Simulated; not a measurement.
# Simulated STM of Ag(100)-(3x1)-P, top site, part 2 of 2

Aim: Tersoff-Hamann images and vacuum spectra of Ag(100)-(3x1)-P, top site.

Plane-wave DFT, PBEsol, built-in PAW (the session's first sound run).

So far, work function, upper face (eV): step 2 (relaxing the slab) 5.20.

## (3) Band densities for the images (continued)

Band density in the ca plane at fractional y = 0.000, with atoms of Ag and P within 0.2 Å of it.

Values in Å⁻³, 12 rows by 16 columns, each cell a mean:
```
0.01 0.01 0.04 0.06 0.02 0.02 0.09 0.11 0.13 0.18 0.07 0.00 0.00 0.00 0.00 0.00
0.02 0.02 0.01 0.02 0.02 0.02 0.02 0.02 0.06 0.11 0.03 0.00 0.00 0.00 0.00 0.00
0.02 0.02 0.02 0.02 0.02 0.02 0.01 0.02 0.02 0.02 0.01 0.00 0.00 0.00 0.00 0.00
0.01 0.01 0.05 0.08 0.02 0.01 0.05 0.08 0.01 0.00 0.00 0.00 0.00 0.00 0.00 0.00
0.02 0.01 0.04 0.05 0.02 0.01 0.04 0.05 0.01 0.00 0.00 0.00 0.00 0.00 0.00 0.00
0.02 0.02 0.01 0.02 0.02 0.01 0.02 0.02 0.01 0.00 0.00 0.00 0.00 0.00 0.00 0.00
0.02 0.02 0.02 0.02 0.02 0.01 0.02 0.03 0.01 0.00 0.00 0.00 0.00 0.00 0.00 0.00
0.01 0.01 0.05 0.07 0.02 0.01 0.05 0.07 0.01 0.00 0.00 0.00 0.00 0.00 0.00 0.00
0.01 0.01 0.04 0.06 0.02 0.01 0.03 0.06 0.01 0.01 0.00 0.00 0.00 0.00 0.00 0.00
0.02 0.02 0.01 0.02 0.02 0.02 0.01 0.02 0.02 0.03 0.01 0.00 0.00 0.00 0.00 0.00
0.02 0.02 0.02 0.02 0.02 0.02 0.03 0.03 0.08 0.15 0.04 0.00 0.00 0.00 0.00 0.00
0.01 0.01 0.06 0.08 0.02 0.03 0.13 0.17 0.12 0.14 0.08 0.00 0.00 0.00 0.00 0.00
```
Columns run along c (16.0 Å, from fractional 0.30 to 0.92 of the cell), rows up along a (8.7 Å). Atoms in or near the plane, at fractional coordinates: Ag at (0.41, 0.00), Ag at (0.41, 0.33), Ag at (0.41, 0.67), Ag at (0.56, 0.00), Ag at (0.57, 0.33), Ag at (0.57, 0.67), P at (0.65, 0.00).

By hand: a state at energy E under a flat barrier decays with κ = 0.512 √(barrier in eV) Å⁻¹. For the window at +0.2 V the mean barrier is 5.20 − (+0.10) = 5.10 eV, so κ = 1.16 Å⁻¹ for states at the zone centre; the fit gives 1.36 Å⁻¹. It is larger, as for states with momentum along the surface, which decay faster.

Over the biases and setpoints the corrugation runs from 1.1 to 2.0 Å.

## (4) Another functional: hamiltonian.xc = "pbe"

This step: plane-wave DFT, PBE, built-in PAW; Tersoff-Hamann images, but for the change named below.

The geometry is kept and the functional is PBE; other changes against the main runs: but for the change named below files.

File input.yaml:

```yaml
crystal:
  lattice:
    - [8.6762002052, 0.0, 0.0]
    - [0.0, 2.8920667351, 0.0]
    - [0.0, 0.0, 25.7049058349]
  atoms:
    - { symbol: Ag, position: [0.16666667, 0.5, 0.3306761773] }
    - { symbol: Ag, position: [0.5, 0.5, 0.3306761773] }
    - { symbol: Ag, position: [0.83333333, 0.5, 0.3306761773] }
    - { symbol: Ag, position: [0.0, 0.0, 0.4102329753] }
    - { symbol: Ag, position: [0.33333333, 0.0, 0.4102329753] }
    - { symbol: Ag, position: [0.66666667, 0.0, 0.4102329753] }
    - { symbol: Ag, position: [0.168408363, 0.5, 0.4869063635] }
    - { symbol: Ag, position: [0.5, 0.5, 0.490775719] }
    - { symbol: Ag, position: [0.831591637, 0.5, 0.4869063635] }
    - { symbol: Ag, position: [0.0, 0.0, 0.562605337] }
    - { symbol: Ag, position: [0.3299428732, 0.0, 0.5671932266] }
    - { symbol: Ag, position: [0.6700571268, 0.0, 0.5671932266] }
    - { symbol: P, position: [0.0, 0.0, 0.6527061364] }
kpoints:
  mp_grid: { grid: [8, 20, 1] }
hamiltonian:
  xc: pbe
scf:
  occupations: { method: fermi_dirac, width: 0.05 }
  convergence: { dr2_threshold: 1.0e-09 }
  n_extra_bands: 26
efield:
  axis: 3
  dipole_correction: true
  ramp_position: 0.97
  ramp_width: 0.06
output:
  band_densities: [{ e_range: [-0.7, 0] }, { e_range: [0, 0.7] }]
  write_potential: true
  write_density: true
  volumetric_format: npy
```

Started as:

```sh
$ dft run input.yaml --threads 4 --pin off --max-ram 12288MiB --backend cpu --events-out ev --progress --plain --runs-dir out
```

Wall time 4 min (4 threads of Arm Neoverse V1, shared host); peak memory 5.3 GiB; 16 min of CPU time.

Numbers from this step:

| Property | Result |
| --- | --- |
| energy at zero smearing | -91838.2214 eV |
| work function, upper face | 5.154 eV |
| work function, lower face | 4.286 eV |
| dipole along the normal | -0.1204 e·Å |
| decay constant at -0.7 V | 1.323 Å⁻¹ |
| decay constant at +0.7 V | 1.302 Å⁻¹ |
| step between the vacuum levels | 0.8680 eV |

Tip height over the top atom over a1 and a2. Constant current at the density 4.590e-05 e/Å^3, sample bias +0.7 V.

Ten even steps from '_' (1.80 Å) to '@' (3.46 Å):
```
@@@@@@@@@@%%##**++==--::..__________..::--==++**##%%@@@@@@@@
@@@@@@@@%%%%##**++==--....__________....--==++**##%%%%@@@@@@
@@@@@@@@%%%%##**++==--..______________..--==++**##%%%%@@@@@@
@@@@@@@@%%%%##**++==::..______________..::==++**##%%%%@@@@@@
@@@@@@%%%%####**++==::..______________..::==++**####%%%%@@@@
@@@@%%%%%%##****++--::..______________..::--++****##%%%%%%@@
%%%%%%%%####**++==--::..______________..::--==++**####%%%%%%
%%%%%%%%####**++==--::..______________..::--==++**####%%%%%%
%%%%%%######**++==--::..______________..::--==++**######%%%%
%%%%%%####****++==--....______________....--==++****####%%%%
%%%%%%######**++==--::..______________..::--==++**######%%%%
%%%%%%%%####**++==--::..______________..::--==++**####%%%%%%
%%%%%%%%####**++==--::..______________..::--==++**####%%%%%%
@@@@%%%%%%##****++--::..______________..::--++****##%%%%%%@@
@@@@@@%%%%####**++==::..______________..::==++**####%%%%@@@@
@@@@@@@@%%%%##**++==::..______________..::==++**##%%%%@@@@@@
@@@@@@@@%%%%##**++==--..______________..--==++**##%%%%@@@@@@
@@@@@@@@%%%%##**++==--....__________....--==++**##%%%%@@@@@@
@@@@@@@@@@%%##**++==--::..__________..::--==++**##%%@@@@@@@@
@@@@@@@@@@%%##**++==--::..__________..::--==++**##%%@@@@@@@@
```
Columns: a1 from 0 to 0.967; rows upwards: a2 from 0 to 0.95.

The work function comes to 5.15 eV, -0.04 eV from the first level.

## (5) Another functional: hamiltonian.xc = "lda"

This step: plane-wave DFT, LDA, built-in PAW; Tersoff-Hamann images, but for the change named below.

The geometry is kept and the functional is LDA; other changes against the main runs: but for the change named below files.

input.yaml, as its differences from that of step 4:

```diff
@@ -22,3 +22,3 @@
 hamiltonian:
-  xc: pbe
+  xc: lda
 scf:
```

The job ended after 4.3 min (4 threads; peak memory 5.3 GiB).

Numbers from this step:

| Property | Result |
| --- | --- |
| energy at zero smearing | -90218.0627 eV |
| work function, upper face | 5.378 eV |
| work function, lower face | 4.708 eV |
| dipole along the normal | -0.09280 e·Å |
| decay constant at -0.7 V | 1.350 Å⁻¹ |
| decay constant at +0.7 V | 1.335 Å⁻¹ |
| step between the vacuum levels | 0.6693 eV |

Tip height over the top atom over a1 and a2. Constant current at the density 4.420e-05 e/Å^3, sample bias +0.7 V.

Ten even steps from '0' (1.76 Å) to '9' (3.46 Å):
```
999998765432100000123456789999
999988765432100000123456788999
999988765431100000113456788999
999988765431000000013456788999
999887765421000000012456778899
998887765321000000012356778889
888887654321000000012345678888
888877654321000000012345677888
888877654321000000012345677888
888777654321000000012345677788
888877654321000000012345677888
888877654321000000012345677888
888887654321000000012345678888
998887765321000000012356778889
999887765421000000012456778899
999988765431000000013456788999
999988765431100000113456788999
999988765432100000123456788999
999998765432100000123456789999
999998765432100000123456789999
```
Columns: a1 from 0 to 0.967; rows upwards: a2 from 0 to 0.95.

The work function comes to 5.38 eV, +0.18 eV from the first level.

## (6) Varying the input

This step: plane-wave DFT, PBEsol, built-in PAW; Tersoff-Hamann images.

A run with a changed input: it repeats the earlier run that gave the images with kpoints.mp_grid.grid from [8, 20, 1] to [2, 5, 1]; its output block differs too.

input.yaml, as its differences from that of step 5:

```diff
@@ -20,5 +20,5 @@
 kpoints:
-  mp_grid: { grid: [8, 20, 1] }
+  mp_grid: { grid: [2, 5, 1] }
 hamiltonian:
-  xc: lda
+  xc: pbesol
 scf:
```

Wall time 25 s (4 threads); peak memory 2 GiB.

```tsv
quantity	this run	earlier run	difference
work function, upper face (eV)	5.101	5.195	-0.094
work function, lower face (eV)	4.385	4.411	-0.026
dipole along the normal (e·Å)	-0.09928	-0.1088	0.0095
decay constant at -0.7 V (Å⁻¹)	1.334	1.328	0.0056
decay constant at +0.7 V (Å⁻¹)	1.312	1.311	9.1e-4
```

What moves beyond 0.01 in its unit (for the dipole 0.5 % and 5e-5 e·Å): dipole along the normal (+0.00948 e·Å), work function, upper face (-0.0944 eV) and work function, lower face (-0.026 eV).

The change shows in the results, which are not taken further.

## (7) The same run with other settings

Another changed input: it repeats the earlier run that gave the images with crystal.symmetry to detect: false and basis.ecutwfc to 350 eV; its output block differs too.

input.yaml, as its differences from that of step 6:

```diff
@@ -19,4 +19,5 @@
     - { symbol: P, position: [0.0, 0.0, 0.6527061364] }
+  symmetry: { detect: false }
 kpoints:
-  mp_grid: { grid: [2, 5, 1] }
+  mp_grid: { grid: [8, 20, 1] }
 hamiltonian:
@@ -37 +38,3 @@
   volumetric_format: npy
+basis:
+  ecutwfc: "350 eV"
```

Wall time 5.2 min (4 threads); peak memory 5.6 GiB.

```tsv
quantity	this run	earlier run	difference
work function, upper face (eV)	5.196	5.195	7.9e-4
work function, lower face (eV)	4.411	4.411	-3.0e-4
dipole along the normal (e·Å)	-0.1089	-0.1088	-1.5e-4
decay constant at -0.7 V (Å⁻¹)	1.328	1.328	-1.7e-4
decay constant at +0.7 V (Å⁻¹)	1.311	1.311	-2.1e-4
corrugation at +0.7 V, setpoint from 3 Å (Å)	1.697	1.694	0.0022
```

Nothing in the table moves by 0.01 in its unit (for the dipole 0.5 % and 5e-5 e·Å).

The change did no harm here.

## (8) Results

- work function: 5.20 eV
- filled states, sample bias -0.2 V, setpoint the mean density at 4.5 Å: corrugation 1.5 Å, highest over P
- filled states, sample bias -0.7 V, setpoint the mean density at 4.5 Å: corrugation 1.8 Å, highest over P
- filled states, sample bias -1.5 V, setpoint the mean density at 4.5 Å: corrugation 1.7 Å, highest over P
- empty states, sample bias +0.2 V, setpoint the mean density at 4.5 Å: corrugation 2.0 Å, highest over P
- empty states, sample bias +0.7 V, setpoint the mean density at 3 Å: corrugation 1.7 Å, highest over P
- empty states, sample bias +0.7 V, setpoint the mean density at 4.5 Å: corrugation 1.1 Å, highest over P
- empty states, sample bias +1.5 V, setpoint the mean density at 3 Å: corrugation 1.7 Å, highest over P
- empty states, sample bias +1.5 V, setpoint the mean density at 4.5 Å: corrugation 1.2 Å, highest over P

In words: The bright spots lie over P in the filled states and over P in the empty states, with corrugations from 1.1 to 2.0 Å. Between 3 and 5 Å the density falls as exp(−2κz) with κ from 1.21 to 1.36 Å⁻¹, so the current drops by a factor of 11 to 15 per ångström. The Tersoff-Hamann model takes an s-wave tip and leaves out forces between tip and sample. The in-plane cell was held at the value typed in, not relaxed. Spin-orbit coupling is left out, which matters for the bands of elements this heavy.

[Logs are printed without paths, hosts, clocks, repeated set-up lines and the standing remarks that a program may print on its own settings, such as how far it seeks lower states.]

[Hosts, paths, dates, database ids (printed as entryN), source tags and the programs' standing remarks are cut or masked in the printed files.]
